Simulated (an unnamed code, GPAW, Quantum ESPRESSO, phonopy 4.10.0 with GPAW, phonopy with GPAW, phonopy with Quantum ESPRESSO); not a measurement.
# TlH3 (Pm-3m): converging finite-displacement phonons, part 3 of 3

Aim: how the phonons of TlH3 (Pm-3m) from displaced cells move with one setting.

Quantum ESPRESSO 7.5; DFT LDA, scalar-relativistic, plane waves, JTH PAW pseudopotentials (first level; the others are named where they enter).

So far, highest optical zone-centre mode (no LO-TO term) (cm⁻¹): step 5 (from forces to phonons, Quantum ESPRESSO LDA (own cell)) 1493; step 7 (force constants by phonopy, smearing 0.1 eV, LDA, phonopy 4.10.0 with GPAW) 1489; step 10 (from forces to phonons, smearing 0.02 eV, LDA, phonopy 4.10.0 with GPAW) 1489; step 13 (from forces to phonons, smearing 0.05 eV, LDA, phonopy 4.10.0 with GPAW) 1489; step 16 (from forces to phonons, smearing 0.2 eV, LDA, phonopy 4.10.0 with GPAW) 1486.

The structure was built from a prototype and need not be the compound's stable phase.

### Step 18. Displaced cells, smearing 0.4 eV

Level of this step: DFT LDA, scalar-relativistic, plane waves, GPAW PAW setups (GPAW).

Input file forces.py:

```python
import os
import numpy as np
from ase.io import read, write
from gpaw import GPAW, PW, FermiDirac
from glob import glob
from ase.parallel import parprint, world

def calculator(label):
    return GPAW(mode=PW(650), xc='LDA', kpts={'size': (12, 12, 12), 'gamma': True}, occupations=FermiDirac(0.4),
                convergence={'forces': 1e-4, 'density': 1e-7}, maxiter=200, txt=label + '.txt')

forces = []
for name in sorted(glob('POSCAR-*')):
    atoms = read(name, format='vasp')
    atoms.calc = calculator(name.replace('POSCAR', 'disp'))
    forces.append(atoms.get_forces())
    parprint(name, 'energy', round(atoms.get_potential_energy(), 6), 'eV  largest force', round(float(abs(forces[-1]).max()), 5), 'eV/A', flush=True)
if world.rank == 0:
    np.save('forces.npy', np.array(forces))
```

Input file POSCAR:

```
Tl H 
 1.0000000000000000
     3.8532834999999976    0.0000000000000000    0.0000000000000000
     0.0000000000000000    3.8532834999999976    0.0000000000000000
     0.0000000000000000    0.0000000000000000    3.8532834999999976
 Tl  H  
   1   3
Direct
  0.0000000000000000  0.0000000000000000  0.0000000000000000
  0.5000000000000000  0.0000000000000000  0.0000000000000000
  0.0000000000000000  0.5000000000000000  0.0000000000000000
  0.0000000000000000  0.0000000000000000  0.5000000000000000
```

Input file displace.py:

```python
import phonopy
from phonopy.interface.calculator import read_crystal_structure, write_supercells_with_displacements

cell, info = read_crystal_structure('POSCAR', interface_mode='vasp')
ph = phonopy.Phonopy(cell, supercell_matrix=[1, 1, 1], primitive_matrix='P')
ph.generate_displacements(distance=0.02)
write_supercells_with_displacements('vasp', ph.supercell, ph.supercells_with_displacements)
ph.save('phonopy_disp.yaml')
print(len(ph.supercells_with_displacements), 'displaced supercells of', len(ph.supercell), 'atoms')
```

On the command line:

```bash
> python displace.py
> mpirun -n 4 gpaw python forces.py
```

What it wrote:

```text
POSCAR-001 energy -11.71484 eV  largest force 0.11073 eV/A
POSCAR-002 energy -11.715041 eV  largest force 0.10938 eV/A
```

The largest force component is 0.11 eV/Å.

### Step 19. From forces to phonons, smearing 0.4 eV

Input file phonons.py:

```python
import numpy as np
import phonopy

ph = phonopy.load('phonopy_disp.yaml', produce_fc=False, is_nac=False)
f = np.load('forces.npy')
ph.forces = f - f.mean(axis=1, keepdims=True)
ph.produce_force_constants()
ph.symmetrize_force_constants()
ph.run_qpoints([[0, 0, 0]])
print('THz', np.round(ph.qpoints.frequencies[0], 3))
ph.set_irreps([0, 0, 0], degeneracy_tolerance=0.05)
ph.show_irreps()
```

On the command line:

```bash
> python phonons.py
```

What it wrote:

```text
THz [-0.     0.     0.    12.33  12.33  12.33  13.018 13.018 13.018 44.307
 44.307 44.307]

-------------------------------
  Irreducible representations
-------------------------------
q-point: [0. 0. 0.]
Point group: m-3m
Point group at q-point: m-3m

Original rotation matrices:

     1         2         3         4         5         6
 --------  --------  --------  --------  --------  --------
  1  0  0  -1  0  0   0 -1  0   0  1  0  -1  0  0   1  0  0
  0  1  0   0 -1  0   1  0  0  -1  0  0   0 -1  0   0  1  0
  0  0  1   0  0 -1   0  0  1   0  0 -1   0  0  1   0  0 -1

     7         8         9        10        11        12
 --------  --------  --------  --------  --------  --------
[...]
13        14        15        16        17        18
 --------  --------  --------  --------  --------  --------
[...]
37        38        39        40        41        42
[...]
43        44        45        46        47        48
[...]
Transformation matrix:

 1.000  0.000  0.000
 0.000  1.000  0.000
 0.000  0.000  1.000
[...]
C4^2       sgh       C2        sgd       C3        S6
[...]
C2        sgd       C3        S6        C4        S4
[...]
C3        S6        C2        sgd       C3        S6
[...]
C4        S4        C3        S6        C4        S4
[...]
C3        S6        C2        sgd       C3        S6
 --------  --------  --------  --------  --------  --------
[...]
C2        sgd       C3        S6        C4        S4
 --------  --------  --------  --------  --------  --------
[...]
0  0 -1   0  0  1   0  0 -1   0  0  1   0  0 -1   0  0  1
  0 -1  0   0  1  0  -1  0  0   1  0  0   0  1  0   0 -1  0

Character table:

  1 (  -0.000): T1u
    ( 3,   0.0) ( 3, 180.0) ( 1,   0.0) ( 1, 180.0) ( 1, 180.0) ( 1,   0.0)
    ( 1,   0.0) ( 1, 180.0) ( 1, 180.0) ( 1,   0.0) ( 1, 180.0) ( 1,   0.0)
    ( 1, 180.0) ( 1,   0.0) ( 1, 180.0) ( 1,   0.0) ( 0,   0.0) ( 0,   0.0)
[...]
4 (  12.330): T1u
[...]
7 (  13.018): T2u
[...]
10 (  44.307): T1u
[...]
( 0,   0.0) ( 0,   0.0) ( 1, 180.0) ( 1,   0.0) ( 0,   0.0) ( 0,   0.0)
    ( 1, 180.0) ( 1,   0.0) ( 0,   0.0) ( 0,   0.0) ( 1,   0.0) ( 1, 180.0)
```

The highest optical mode goes from 1493 cm⁻¹ in the first run to 1478 cm⁻¹ in the same cell.

### Step 20. Side by side: Quantum ESPRESSO LDA JTH PAW 40 (own cell) and GPAW LDA 650, width 0.4 eV

Numbers from this step:

* root-mean-square difference: 17.11 cm⁻¹
* largest difference: 17.99 cm⁻¹

Optical modes, paired by symmetry label. Frequencies side by side, by row:

```csv
q (reciprocal lattice),mode,Quantum ESPRESSO LDA JTH PAW 40 (own cell) (cm⁻¹),"GPAW LDA 650, width 0.4 eV (cm⁻¹)"
0 0 0,4,393.3,411.3
0 0 0,5,393.3,411.3
0 0 0,6,393.3,411.3
0 0 0,7,416.3,434.2
0 0 0,8,416.3,434.2
0 0 0,9,416.3,434.2
0 0 0,10,1493,1478
0 0 0,11,1493,1478
0 0 0,12,1493,1478
```

The largest difference on the solved modes is 18.0 cm⁻¹, 1.2 % of the first level's highest frequency, on a mode that goes from 393 to 411 cm⁻¹.

### Step 21. The ladder

Results are set side by side.

Optical modes at the zone centre, no LO-TO term. Levels:

```csv
level,volume (Å³/atom),highest (cm⁻¹),median (cm⁻¹),lowest optical (cm⁻¹),imaginary modes
Quantum ESPRESSO LDA JTH PAW 40 (own cell),14.3,1493,416.3,393.3,0
"GPAW LDA 650, width 0.1 eV",14.3,1489,452.9,439.1,0
"GPAW LDA 650, width 0.02 eV",14.3,1489,438.5,382.4,0
"GPAW LDA 650, width 0.05 eV",14.3,1489,441.2,439.9,0
"GPAW LDA 650, width 0.2 eV",14.3,1486,447.7,428.1,0
"GPAW LDA 650, width 0.4 eV",14.3,1478,434.2,411.3,0
```

The highest mode spans 1477.9 to 1493.2 cm⁻¹ over the rows.

### Step 22. Results

- space group after relaxation: Pm-3m
- highest and lowest optical mode, Quantum ESPRESSO LDA JTH PAW 40 (own cell): 1493 and 393 cm⁻¹
- highest and lowest optical mode, GPAW LDA 650, width 0.1 eV: 1489 and 439 cm⁻¹
- highest and lowest optical mode, GPAW LDA 650, width 0.02 eV: 1489 and 382 cm⁻¹
- highest and lowest optical mode, GPAW LDA 650, width 0.05 eV: 1489 and 440 cm⁻¹
- highest and lowest optical mode, GPAW LDA 650, width 0.2 eV: 1486 and 428 cm⁻¹
- highest and lowest optical mode, GPAW LDA 650, width 0.4 eV: 1478 and 411 cm⁻¹
- highest optical zone-centre mode (no LO-TO term) (first level): 1493 cm⁻¹

**Reading.** Beside width 0.1 eV, width 0.05 eV and width 0.2 eV hold all modes within the tolerance of 15 cm⁻¹, while width 0.02 eV moves one by 70.6 cm⁻¹. Against the plane-wave reference width 0.1 eV misses by 2.3 % of its highest frequency (root mean square), an offset that the series doesn't resolve (program, basis, potentials); width 0.4 eV comes nearer, at 1.1 %. With Quantum ESPRESSO LDA the optical modes of TlH3 at the zone centre run from 393 to 1493 cm⁻¹, so it is stable at Γ. No row of the table has an imaginary mode at the zone centre; other wavevectors were not solved. All members share one cell. These are harmonic frequencies at zero temperature: anharmonic shifts and linewidths and thermal expansion are left out. Spin-orbit coupling is left out, which can matter for the heavy elements here. In a metal the frequencies hang on the k mesh and the smearing, most of all near Kohn anomalies. The unnamed code's run uses PAW files made for PBE under another functional. The structure is a hypothetical one, built on a prototype.

[Host names and launcher messages were left out of these logs when they were recorded.]

[Logs are printed without paths, hosts, clocks, repeated set-up lines and the standing remarks that a program may print on its own settings, such as how far it seeks lower states.]

[Hosts, paths, dates, database ids (printed as entryN), source tags and the programs' standing remarks are cut or masked in the printed files.]
